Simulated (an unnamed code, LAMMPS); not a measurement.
# Li+ triflate in gamma-butyrolactone and sulfolane and fluoroethylene carbonate at 410 K (233 atoms): a short ab initio trajectory, part 2 of 2

Wanted: a short trajectory of Li+ triflate in gamma-butyrolactone and sulfolane and fluoroethylene carbonate at 410 K (233 atoms) with its pair distributions.

unnamed code; Kohn-Sham DFT, PBE+D3(BJ), PAW (set soft_2), plane waves.

The cell: 45 O, 9 S, 65 C, 101 H, 11 F and 2 Li. The network of contacts between molecules at the start is that of the classical potential that made the cell. The density was typed from a rule of thumb and may lie off the real one at this temperature. Sampling is at Γ alone, for a cell whose shortest periodic width is 14 Å.

So far. Step 4 (Dynamics at 410 K): Over the second half of 30 fs the temperature averages 440 K, rising from about 426 to 457 K (means over the first and last quarter of that half). The conserved energy stays within 0.14 meV/atom, peak to peak. From first frame to last H has the largest mean square displacement, 0.11 Å² at the end; the farthest move is 0.74 Å. The run spans 0.03 ps, too short for its means to be equilibrium values.

## Step 6: Single point at the last frame

The last frame is solved again with fuller output, to read the electronic structure of a thermally displaced geometry.

input.yaml

```yaml
crystal:
  lattice:
    - [14.10825, 0.0, 0.0]
    - [0.0, 14.10825, 0.0]
    - [0.0, 0.0, 14.10825]
  atoms:
    - { symbol: O, position: [0.81104, 0.20645, 0.83384] }
    - { symbol: S, position: [0.86657, 0.29372, 0.84135] }
    - { symbol: O, position: [0.97124, 0.27964, 0.83636] }
    - { symbol: C, position: [0.8332, 0.38078, 0.74909] }
    - { symbol: C, position: [0.78117, 0.45831, 0.80541] }
    - { symbol: C, position: [0.81919, 0.46689, 0.90721] }
    - { symbol: C, position: [0.83367, 0.37041, 0.94629] }
    - { symbol: H, position: [0.9016, 0.40779, 0.72176] }
    - { symbol: H, position: [0.7868, 0.34693, 0.70209] }
    - { symbol: H, position: [0.78937, 0.52779, 0.77351] }
    - { symbol: H, position: [0.70054, 0.44495, 0.81024] }
    - { symbol: H, position: [0.88843, 0.50503, 0.91169] }
    - { symbol: H, position: [0.76687, 0.50937, 0.95052] }
    - { symbol: H, position: [0.89473, 0.3615, 0.99016] }
    - { symbol: H, position: [0.77, 0.33226, 0.97638] }
    - { symbol: O, position: [0.07598, 0.0925, 0.42751] }
    - { symbol: S, position: [0.10154, 0.04262, 0.51317] }
    - { symbol: O, position: [0.16273, 0.96215, 0.49559] }
    - { symbol: C, position: [0.15191, 0.1245, 0.60932] }
    - { symbol: C, position: [0.08503, 0.09566, 0.69075] }
    - { symbol: C, position: [0.98405, 0.08544, 0.65034] }
    - { symbol: C, position: [0.99315, 0.0091, 0.57299] }
    - { symbol: H, position: [0.22553, 0.10753, 0.62689] }
    - { symbol: H, position: [0.14777, 0.2025, 0.59185] }
    - { symbol: H, position: [0.10486, 0.02628, 0.71869] }
    - { symbol: H, position: [0.08127, 0.14873, 0.74744] }
    - { symbol: H, position: [0.93457, 0.05998, 0.70284] }
    - { symbol: H, position: [0.95635, 0.15189, 0.61077] }
    - { symbol: H, position: [0.99012, 0.9404, 0.60694] }
    - { symbol: H, position: [0.93746, 0.02002, 0.52239] }
    - { symbol: O, position: [0.50548, 0.87692, 0.35219] }
    - { symbol: S, position: [0.53571, 0.80096, 0.41049] }
    [... 195 atom lines left out ...]
    - { symbol: C, position: [0.17555, 0.0428, 0.04277] }
    - { symbol: F, position: [0.11078, 0.11804, 0.04591] }
    - { symbol: F, position: [0.15819, 0.99385, 0.96294] }
    - { symbol: F, position: [0.26637, 0.07838, 0.02409] }
    - { symbol: Li, position: [0.0486, 0.09672, 0.26971] }
    - { symbol: Li, position: [0.72947, 0.63926, 0.3339] }
kpoints:
  mp_grid: { grid: [1, 1, 1] }
hamiltonian:
  xc: pbe
  dispersion: d3bj
scf:
  occupations: { method: fixed }
output:
  forces: true
  stress: true
  populations: true
  dos:
    method: { smearing: { sigma: 0.1 } }
    de: 0.1
    projected: { site_lists: { C: [C], F: [F], H: [H], Li: [Li], O: [O] } }
  eigenvalues: true
  write_density: true
  write_potential: true
  volumetric_format: npy
```

Started as:

```console
$ dft run input.yaml --threads 4 --pin off --max-ram 8192MiB --backend cpu --events-out ev --progress --plain --runs-dir out
```

Elapsed: 76 s, on 4 threads of Arm Neoverse V2, shared host; peak memory 4.5 GiB; 4.9 min of CPU time.

The program notes that the exchange-correlation potential is rough where the density is thin.

Read from the output:

- free energy: -60855.9535 eV
- free energy per atom: -261.1843 eV/atom
- SCF cycles: 11
- pressure: -0.5096 GPa
- r.m.s. force component: 1.021 eV/Å
- longest force: 4.264 eV/Å
- Fermi energy: -0.8458 eV
- gap (highest filled to lowest empty level): 4.194 eV
- spilling of the projection: 0.01504

Neighbours are counted within 1.34 Å (H-C), 1.85 Å (C-C), 1.73 Å (C-O), 1.62 Å (C-F), 2.21 Å (C-S), 1.93 Å (O-S), 2.58 Å (O-Li), the cutoffs taken from the dynamics.

Length of the force by element and coordination:

```csv
element,coordination,atoms,mean length of the force (eV/Å),spread,least,most
C,all,65,2.14,0.854,0.499,4.26
C,3,10,2.49,1.04,0.499,4.21
C,4,55,2.08,0.798,0.596,4.26
F,all,11,1.01,0.415,0.439,1.75
H,all,101,1.06,0.602,0.227,2.88
Li,all,2,0.429,0.0897,0.339,0.518
Li,4,1,0.339,0,0.339,0.339
Li,5,1,0.518,0,0.518,0.518
O,all,45,1.69,0.780,0.295,3.38
O,1,21,1.67,0.772,0.542,3.26
O,2,24,1.70,0.787,0.295,3.38
S,all,9,2.43,1.06,0.970,4.20
```

Löwdin charges by element and coordination (they lack the spilled electrons, 0.050 e an atom on average):

```csv
element,coordination,atoms,mean charge (e),spread,least,most
C,all,65,-0.0603,0.392,-0.459,0.724
C,3,10,0.644,0.0679,0.562,0.724
C,4,55,-0.188,0.273,-0.459,0.628
F,all,11,-0.253,0.0287,-0.295,-0.214
H,all,101,0.210,0.0216,0.159,0.249
Li,all,2,0.756,0.0067,0.749,0.762
Li,4,1,0.762,0,0.762,0.762
Li,5,1,0.749,0,0.749,0.749
O,all,45,-0.512,0.220,-0.833,-0.240
O,1,21,-0.618,0.179,-0.769,-0.346
O,2,24,-0.419,0.211,-0.833,-0.240
S,all,9,2.06,0.130,1.96,2.32
```

Density of states as counts of states in windows of 1 eV (from the Fermi level), total and the larger projections:

```csv
from (eV),to (eV),total,O p,C p,H s,F p
-10,-9,17.8,4.6,5.4,1.2,1.6
-9,-8,39.0,3.5,10.7,6.8,4.3
-8,-7,36.9,8.0,11.1,2.9,7.1
-7,-6,49.4,11.3,23.1,7.6,0.7
-6,-5,62.3,21.1,18.2,6.6,6.1
-5,-4,89.4,25.3,28.4,10.2,13.4
-4,-3,58.1,14.3,19.8,7.6,13.9
-3,-2,85.5,26.4,35.7,13.1,7.2
-2,-1,79.5,54.6,12.6,7.3,1.7
-1,0,45.6,31.4,9.1,2.5,0.5
0,1,2.5,2.4,0.0,0.0,0.0
1,4,0.0,0.0,0.0,0.0,0.0
4,5,13.0,4.2,6.3,1.2,0.0
```

With fixed occupations the program's Fermi level is the highest filled level; weight inside the gap is the broadening of levels at its edges.

Between -26 and -10 eV lie 194 more states.

Not all projections were asked for or kept, so they needn't add up to the total.

The levels nearest the highest filled one (over half full), pooled over k-points and spins:

```csv
level less the highest filled one (eV),occupation
-0.296,2
-0.268,2
-0.239,2
-0.217,2
-0.0171,2
0,2
4.19,0
4.50,0
4.65,0
4.72,0
4.77,0
4.82,0
```

Electrostatic potential energy in the ac plane at fractional y = 0.088, with atoms of O and C and S and H and F and Li within 0.2 Å of it. With pseudopotentials it is smooth inside the atoms' cores, unlike the true potential.

Values in eV, 13 rows by 16 columns, each cell a mean:
```
  5   5   4   4   3   6   6   5   4   5   5  -1 -18  -9  -9   2
  4   5   5   6   5   3  -1 -11  -7   5   6   5   4   4   3  -4
  5   4   5   5   5   1 -13 -32  -4   4   6   6   6   6   5   4
 -5 -23  -3   4   4   4   3  -2  -7 -16  -7   2   6   6   2  -6
-21 -16 -15  -9   0   4   4   3 -17 -34 -12   3   6   6   3 -23
 -1  -9 -13   0   4   5   5   5 -19 -16   4   5   5   5   4   1
  0 -25 -10   4   3   1   4   5   5   5   5   0  -1   4   5   4
 -3 -28   1   5  -3 -21  -3   4   5   5   4 -13 -12  -1   4   6
  0   0   5   3 -16 -22 -11  -8   1   5   5   3  -3 -29 -11   1
-13 -11   4   5   4   4   3  -2   2   5   5   5   3  -5 -20 -10
  4   4   5   5   6   6   6   5   5   5   6   6   6   6   6   6
  6   1  -3   0   3   6   6   6   5   6   6   4   4   5   6   6
  6 -10 -20 -14 -33   1   6   6   5   5   6  -3 -26 -20 -22   4
```
Columns run along a (14.1 Å; values clipped at the 3rd and 97th percentile), rows up along c (14.1 Å). Atoms in or near the plane, at fractional coordinates: O at (0.08, 0.43), C at (0.09, 0.69), C at (0.98, 0.65), S at (0.57, 0.66), C at (0.45, 0.80), H at (0.38, 0.82), H at (0.49, 0.87), O at (0.88, 0.00), C at (0.78, 0.00), C at (0.33, 0.37), H at (0.47, 0.30), H at (0.27, 0.33), F at (0.27, 0.02), Li at (0.05, 0.27).

Valence density in the ac plane at fractional y = 0.088, with atoms of O and C and S and H and F and Li within 0.2 Å of it. It is the smooth field of the valence electrons, not physical close to the nuclei.

Ten steps, logarithmic in the rise over the least value, from '0' (-0.01 × 1e0 e/Å³) to '9' (8.27 × 1e0 e/Å³), each cell a mean:
```
00011222124431000000000000001356655676421
10000000000100000011210000002355432233332
10000000000000012234542000001233211112443
00000000000001245556642000000000000001221
00011100000001245666642000000000000000000
11234310000000123455542211222100000001111
34566531000000001123444444555310000012444
66666543221100000011245546676420000013566
65445555554100000001245555544210000002456
43334555543100000001367764211000000001245
22345554211000000001368853100011100000122
12455542101122210000235431001233210000111
24677531101355421000011100012454321000000
25898631001356542111000000124565432210000
13566320002356664322100000123454455431100
11222100013566665544310000011223466654321
14640100012444334455421000000012355667763
16861201000111111222210000000001123468864
02322211001110000000000000000000001234532
00011111011110000000000000000000000001100
00011111111110000000000000000011000000000
00135543323431000000000000012343211111000
00258865457973100000000000013566544565310
10246654458984100000000000012456666898520
```
Columns run along a (14.1 Å), rows up along c (14.1 Å). Atoms in or near the plane, at fractional coordinates: O at (0.08, 0.43), C at (0.09, 0.69), C at (0.98, 0.65), S at (0.57, 0.66), C at (0.45, 0.80), H at (0.38, 0.82), H at (0.49, 0.87), O at (0.88, 0.00), C at (0.78, 0.00), C at (0.33, 0.37), H at (0.47, 0.30), H at (0.27, 0.33), F at (0.27, 0.02), Li at (0.05, 0.27).

Mean Löwdin charges: C -0.06, F -0.25, H +0.21, Li +0.76, O -0.51, S +2.06 e (they miss 1.5 % of the electrons, so they add up to more than the cell's charge). The largest share in the top eV of filled states is O p (72 % of the projected weight), and in the lowest eV of empty states C p (50 % of the projected weight).

A closer look about C36, which bears the longest force: 10 atoms, nearest first, numbered in the order of the input, with positions taken from that point.

```csv
atom,x,y,z,distance (Å),bonds,Löwdin charge (e),Fx,Fy,Fz (eV/Å)
C36,0.00,0.00,0.00,0.00,4,-0.29,2.66,-3.16,-1.06
H43,-0.76,0.63,0.33,1.04,1,0.23,-1.36,1.53,0.39
H42,-0.09,-0.99,0.53,1.12,1,0.20,-0.73,0.65,-0.41
C35,1.47,0.33,0.36,1.55,4,-0.25,0.55,-0.19,2.70
C37,0.10,-0.30,-1.52,1.55,4,-0.42,3.74,-0.89,1.00
H40,2.07,-0.61,0.29,2.17,1,0.18,-0.30,0.63,-0.12
H41,1.62,0.67,1.45,2.27,1,0.17,-0.55,-0.55,-1.04
H45,-0.61,-0.03,-2.20,2.29,1,0.22,-2.39,0.83,-1.36
H44,0.52,-1.34,-1.82,2.32,1,0.21,-0.75,1.46,0.84
C34,2.09,1.41,-0.44,2.56,4,-0.43,-0.89,0.20,-1.53
```

The column of bonds counts only the pairs H-C within 1.34 Å, C-C within 1.85 Å, C-O within 1.73 Å, C-F within 1.62 Å, C-S within 2.21 Å, O-S within 1.93 Å, O-Li within 2.58 Å; other neighbours, such as metal atoms beside each other in a compound, aren't counted, and periodic images can show an atom twice.

## Step 7: Outcome

| Quantity | Value |
| --- | --- |
| mean temperature, second half | 439.9 K |
| temperature swing, second half | 18.65 K |
| slope of the conserved energy against time, by least squares | -0.1012 meV/atom/ps |
| free energy per atom | -261.1843 eV/atom |
| pressure | -0.5096 GPa |
| r.m.s. force component | 1.021 eV/Å |
| gap (highest filled to lowest empty level) | 4.194 eV |
| wall time of the 3 DFT runs | 29 min |

Over the second half of 30 fs the temperature averages 440 K, rising from about 426 to 457 K (means over the first and last quarter of that half). The conserved energy stays within 0.14 meV/atom, peak to peak. The run spans 0.03 ps, too short for its means to be equilibrium values. With the cutoffs above, 85 % of C atoms have 4, all F atoms have 1, all H atoms have 1 and 50 % of Li atoms have 4 and as many 5 bonded neighbours. Between filled and empty levels lie 4.19 eV (at Γ alone); a semilocal functional tends to put such gaps too low. In a disordered cell it changes from sample to sample and from frame to frame.

**Limits.** The network of contacts between molecules at the start is that of the classical potential that made the cell; DFT moved the atoms only locally, and no bond changed. The pressure of a single frame lacks the kinetic term, about 0.50 GPa here.

[Logs are printed without paths, hosts, clocks, repeated set-up lines and the standing remarks that a program may print on its own settings, such as how far it seeks lower states.]

[Hosts, paths, dates, database ids (printed as entryN), source tags and the programs' standing remarks are cut or masked in the printed files.]
